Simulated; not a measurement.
# Lattice dynamics of Zn2C (model cell, started as antifluorite)

Aim: the phonons of Zn2C (model cell, started as antifluorite) at a cell relaxed beforehand at this level. After the zone centre comes a 4×4×4 q mesh on a 12×12×12 k mesh.

Main program and level: unnamed code; DFT PBEsol, scalar-relativistic, plane waves, PAW.

The structure was built from a prototype and need not be the compound's stable phase.

**1. Starting point**

It takes space group Fm-3m (No. 225, cubic). Conventional cell: a = 5.130 Å, b = 5.130 Å, c = 5.130 Å, α = 90.00°, β = 90.00°, γ = 90.00°. Nearest to C lie 8 Zn at 2.22 Å. Nearest to Zn lie 4 C at 2.22 Å. Farther neighbours are not listed.

Coordinates:

```cif
data_structure
_symmetry_space_group_name_H-M 'P 1'
_symmetry_Int_Tables_number 1
_cell_length_a 3.6275
_cell_length_b 3.6275
_cell_length_c 3.6275
_cell_angle_alpha 60.000
_cell_angle_beta 60.000
_cell_angle_gamma 60.000
_cell_volume 33.75
loop_
_atom_site_label
_atom_site_type_symbol
_atom_site_fract_x
_atom_site_fract_y
_atom_site_fract_z
_atom_site_occupancy
C1 C 0.00000 0.00000 0.00000 1
Zn2 Zn 0.25000 0.25000 0.25000 1
Zn3 Zn 0.75000 0.75000 0.75000 1
```

**2. Zone-centre response**

The cell comes from relaxations at this level that are not shown. The zone centre comes first: it holds the modes that light can see, as far as symmetry allows. No field response is asked, since the mesh shows no gap.

Contents of input.yaml:

```yaml
crystal:
  lattice:
    - [0.0, 2.5650471037, 2.5650471037]
    - [2.5650471037, 0.0, 2.5650471037]
    - [2.5650471037, 2.5650471037, 0.0]
  atoms:
    - { symbol: C, position: [0.0, 0.0, 0.0] }
    - { symbol: Zn, position: [0.25, 0.25, 0.25] }
    - { symbol: Zn, position: [0.75, 0.75, 0.75] }
kpoints:
  mp_grid: { grid: [12, 12, 12] }
hamiltonian:
  xc: pbesol
scf:
  occupations: { method: methfessel_paxton, width: 0.15 }
output:
  eigenvalues: true
phonons:
  method: dfpt
```

Launch:

```console
$ dft run input.yaml --threads 4 --pin off --max-ram 7168MiB --backend cpu --events-out ev --progress --plain --runs-dir out
```

Numbers of over 12 decimals in the logs are rounded to 6 here.

What it wrote:

```text
zone centre: on kpoints.mp_grid the ground state, and the responses unless they are solved on pairs of k-points, stand on 163 of the mesh's 1728 k-points, reduced under 8 symmetry operations, with k and −k counted as one. Each operation leaves every solved displacement unchanged or reverses it
Engine: dft, x86_64-unknown-linux-gnu
Pseudopotentials: kind: paw
Pseudopotential: C, paw, valence charge 4, recommended cutoff 420 eV (normal), C.paw
Pseudopotential: Zn, paw, valence charge 12, recommended cutoff 420 eV (normal), Zn.paw
Functional definition: PBEsol
  exchange = pbesol_x
  correlation = pbesol_c
Crystal: 3 atoms, lattice volume = 33.753 Å³
Basis set: ecut = 420 eV, 645 PW (Γ), exchange–correlation on 50×50×50 points (8 copies of the dense FFT grid, shifted against one another)
Bands: 18, of which v1, the nominal top of the filled ones, is band 14 counted from 1 (13 counted from 0)
Symmetry: 48 space group operations
k-points: 163 of 1728 (irreducible under 8 space group operations, time reversal used)
Non-local potential: C, projectors of the file, l = 0: 2, l = 1: 2, l = 2: 1
Non-local potential: Zn, projectors of the file, l = 0: 2, l = 1: 2, l = 2: 3, l = 3: 1
PAW form: soft (Blöchl's): semilocal exchange-correlation on the pseudo side does not see the compensation charge
PAW frozen core: C, regenerated for the run's functional, and the local potential with it (the file was generated under x = pbe(κ = 0.804, μ = 0.219515), c = pbe(β = 0.066725))
PAW frozen core: Zn, regenerated for the run's functional, and the local potential with it (the file was generated under x = pbe(κ = 0.804, μ = 0.219515), c = pbe(β = 0.066725))
PAW one-centre angular grid: C, 110 points (default); XC on 64 Gauss nodes
PAW one-centre angular grid: Zn, 590 points (default); XC on 64 Gauss nodes
Initial density: superposition of atomic densities (neutral atoms: chi_scale 0, normalization atom), corrected by the library's trained network
Initial wavefunctions: pseudopotential atomic-orbital guess
Functional: x = pbesol(κ = 0.804, μ = 0.123457), c = pbesol(β = 0.046)
SCF iter   1: F=—  HF=-6806.486460 eV  |F-HF|=—  |Δ(HF+E_count)|=         —  Δρ=8.66e-3  dr2=2.69e-2  ethr=1.77e-3  ⟨swp⟩=5.0  Hψ=13266  notcnv=0
preconditioner: auto → none  [insulator: Δε(μ)=0.643 eV  Ē_g=11.851 eV  σ=0.150 eV  W_gap=0.54  n_scr=14 (ndim 8)  ℏωp=33.8 eV  f_vac=0.003  D(μ)=0.06/eV (n_scr^D=0)  ε∞_Penn≈9.1]
SCF iter   2: F=—  HF=-6806.479736 eV  |F-HF|=—  |Δ(HF+E_count)|=   6.72e-3  S|Δr|=    0.00e0  Δρ=2.51e-3  dr2=2.89e-3  ethr=9.59e-5  ⟨swp⟩=2.1  Hψ=6456  notcnv=0
SCF iter   3: F=—  HF=-6806.479028 eV  |F-HF|=—  |Δ(HF+E_count)|=   7.08e-4  S|Δr|=    0.00e0  Δρ=1.06e-3  dr2=2.34e-4  ethr=1.03e-5  ⟨swp⟩=2.0  Hψ=4941  notcnv=0
SCF iter   4: F=—  HF=-6806.478920 eV  |F-HF|=—  |Δ(HF+E_count)|=   1.08e-4  S|Δr|=    0.00e0  Δρ=1.93e-4  dr2=3.99e-6  ethr=8.35e-7  ⟨swp⟩=2.0  Hψ=4934  notcnv=0
SCF iter   5: F=—  HF=-6806.478924 eV  |F-HF|=—  |Δ(HF+E_count)|=   3.91e-6  S|Δr|=    0.00e0  Δρ=2.58e-5  dr2=2.30e-7  ethr=1.42e-8  ⟨swp⟩=2.0  Hψ=5217  notcnv=0
SCF iter   6: F=—  HF=-6806.478924 eV  |F-HF|=—  |Δ(HF+E_count)|=   4.96e-8  S|Δr|=    0.00e0  Δρ=3.27e-6  dr2=2.69e-9  ethr=8.22e-10  ⟨swp⟩=2.3  Hψ=5175  notcnv=0
SCF iter   7: F=—  HF=-6806.478924 eV  |F-HF|=—  |Δ(HF+E_count)|=  9.09e-11  S|Δr|=    0.00e0  Δρ=3.52e-7  dr2=1.47e-11  ethr=9.61e-12  ⟨swp⟩=2.0  Hψ=5190  notcnv=0
SCF iter   8: F=-6806.478924 eV  HF=-6806.478924 eV  |F-HF|=9.09e-13  |Δ(HF+E_count)|=  1.00e-11  S|Δr|=    0.00e0  Δρ=3.98e-8  dr2=4.44e-13  ethr=1.00e-12  ⟨swp⟩=5.3  Hψ=12993  notcnv=0
SCF 1 converged in 8 iterations: F = -6806.478924 eV  dr2 = 4.44e-13
  greatest PAW one-centre occupation: 0.982 electrons in one spin orbital (limit 2), on the Zn atom at site 2 (counted from 0), in its partial waves of l = 2
DFPT response loops at Γ: preconditioner auto → Kerker (q_TF=auto, 2.645 Å⁻¹) (partly filled bands, converged f_vac=0.001); β = 1.00, the filter's whole step (`scf.mixing.beta` (0.50) is not read by the response loops under this deck's `scf.mixing.preconditioner`; to damp them name `kerker` or `kerker_dos`, under which they read `scf.mixing.beta`, and type it under 1.00, their step now; both keys bind the ground state too); Broyden in place of MSR1
SCF converged after 8 iterations
Stability not checked: this state was not tested for a lower state beside it, because cold or Methfessel-Paxton smearing, or corrected tetrahedra, fill the levels in a way that the test cannot read (fill_not_monotonic; see scf.lower_state_search)
Free energy (F): -6806.478924 eV
Harris-Foulkes:  -6806.478924 eV  (|F-HF|=9.09e-13)
Internal energy: -6806.479067 eV  (E = F + TS)
E sigma→0 (E₀):  -6806.478960 eV
Entropy (-TS):   0.000143 eV (0.048 meV/atom)
Fermi energy:    12.440433 eV
Step filling:    the computed levels leave a gap of 0.0000 eV = 0.0 smearing widths at the electron count; against every level under it full and every level over it empty, smearing changes F+E_penalty+E_count by +0.072 meV and its σ→0 estimate by +0.037 meV
--- Per-component energies (eV) ---
  E_band       = 144.134185
  E_kinetic    = 349.733385
  E_local      = -3110.907308  (includes V_loc(G=0)·N_el)
  E_nonlocal   = 1254.906738
  E_hartree    = 1304.950577
  E_xc         = -320.309084
  E_vxc        = -166.068825  (∫ρ·V_xc dr)
  E_paw        = -3673.790935  (= ΣΔE_a)
  E_vpaw       = -793.430354  (= ΣTr[D̂ρ^β])
  E_aug_tail   = -0.000593  (compensation charges beyond the density's cutoff)
  E_ewald      = -2612.677657
  E_core_change = 1.615810  (= ΣΔE_core)
  E_smearing   = 0.000143  (= −TS)
  E_closure    = 0.000000  (closes the sum)
  Σ components = -6806.478924   (vs F -6806.478924, Δ=0.00e0)
--- Band table (eV; the first three rows and the last of 163) ---
  k-point 0: bands = [... 10 lower, 5.5978, 12.3710, 12.4291, 12.4291, 12.4291, 16.5488, 16.5488, 16.5488]
  k-point 1: bands = [... 10 lower, 5.5590, 11.3433, 12.3030, 12.3030, 13.1114, 16.4574, 16.7611, 16.7611]
  k-point 2: bands = [... 10 lower, 5.4478, 10.0027, 12.0155, 12.0155, 13.4523, 16.5296, 17.2360, 17.2360]
  k-point 162: bands = [... 10 lower, 5.6647, 7.3367, 7.4351, 7.4351, 16.3353, 17.7091, 17.7139, 17.7139]
--- Phonons (Γ-DFPT): 2 representative perturbations + reference, on 163 of 1728 k-points (Σ response iterations 7) ---
  k mesh reduced under 8 symmetry operations, with k and −k counted as one. Each operation leaves every solved displacement unchanged or reverses it
  ASR residual: 3.767e-5 → 0.000e0 eV/Å²; symmetrization residual: 6.291e-7 eV/Å²
  ASR residual per site (eV/Å²): 3.77e-5 4.32e-6 4.32e-6
  Γ frequencies (cm⁻¹): 0.00 0.00 0.00 208.38 208.38 208.38 263.54 263.54 263.54
  non-analytic LO–TO correction: not included (Born effective charges unavailable; polar crystals: no LO–TO splitting at Γ)
```

The job ended after 5.7 s (4 threads of AMD EPYC 9R45, shared host; peak memory 0.72 GiB).

In the SCF lines HF is the Harris–Foulkes energy and dr2 the Hartree energy of the density residual, in eV; the loop may stop once dr2 is under the threshold and the program's other checks hold. Hψ counts applications of the Hamiltonian.

This step gave:

```
volume per atom                                         : 11.25 Å³
gap on the k-mesh                                       : 0 eV
sum-rule residual before enforcement                    : 3.77e-5 eV/Å²
point group                                             : m-3m
highest optical mode at the zone centre (no LO-TO term) : 263.5 cm⁻¹
lowest optical zone-centre mode                         : 208.4 cm⁻¹
```

Patterns of degenerate modes are one choice out of their space. Modes at Γ, with each element's share of the kinetic energy:

```
mode  frequency (cm⁻¹)  symmetry  C %  Zn %
   1               0.0  acoustic    8    92
   2               0.0  acoustic    8    92
   3               0.0  acoustic    8    92
   4             208.4       T2g    0   100
   5             208.4       T2g    0   100
   6             208.4       T2g    0   100
   7             263.5       T1u   92     8
   8             263.5       T1u   92     8
   9             263.5       T1u   92     8
```

Displacements in mode 5 (208.4 cm⁻¹), the largest set to 1:
```
C1   0.00  0.00  0.00
Zn2 -0.78 -1.00  0.68
Zn3  0.78  1.00 -0.68
```

Displacements in mode 9 (263.5 cm⁻¹), the largest set to 1:
```
C1   0.00  0.00  1.00
Zn2  0.00  0.00 -0.09
Zn3  0.00  0.00 -0.09
```

Before it was imposed, the acoustic sum rule was missed by 3.8e-5 eV/Å². Small misses are needed for a sound result but don't prove that mesh and cutoff are converged. The lowest optical mode is real, 208 cm⁻¹.

[end of part 1 of 3]

[Logs are printed without paths, hosts, clocks, repeated set-up lines and the standing remarks that a program may print on its own settings, such as how far it seeks lower states.]

[Hosts, paths, dates, database ids (printed as entryN), source tags and the programs' standing remarks are cut or masked in the printed files.]
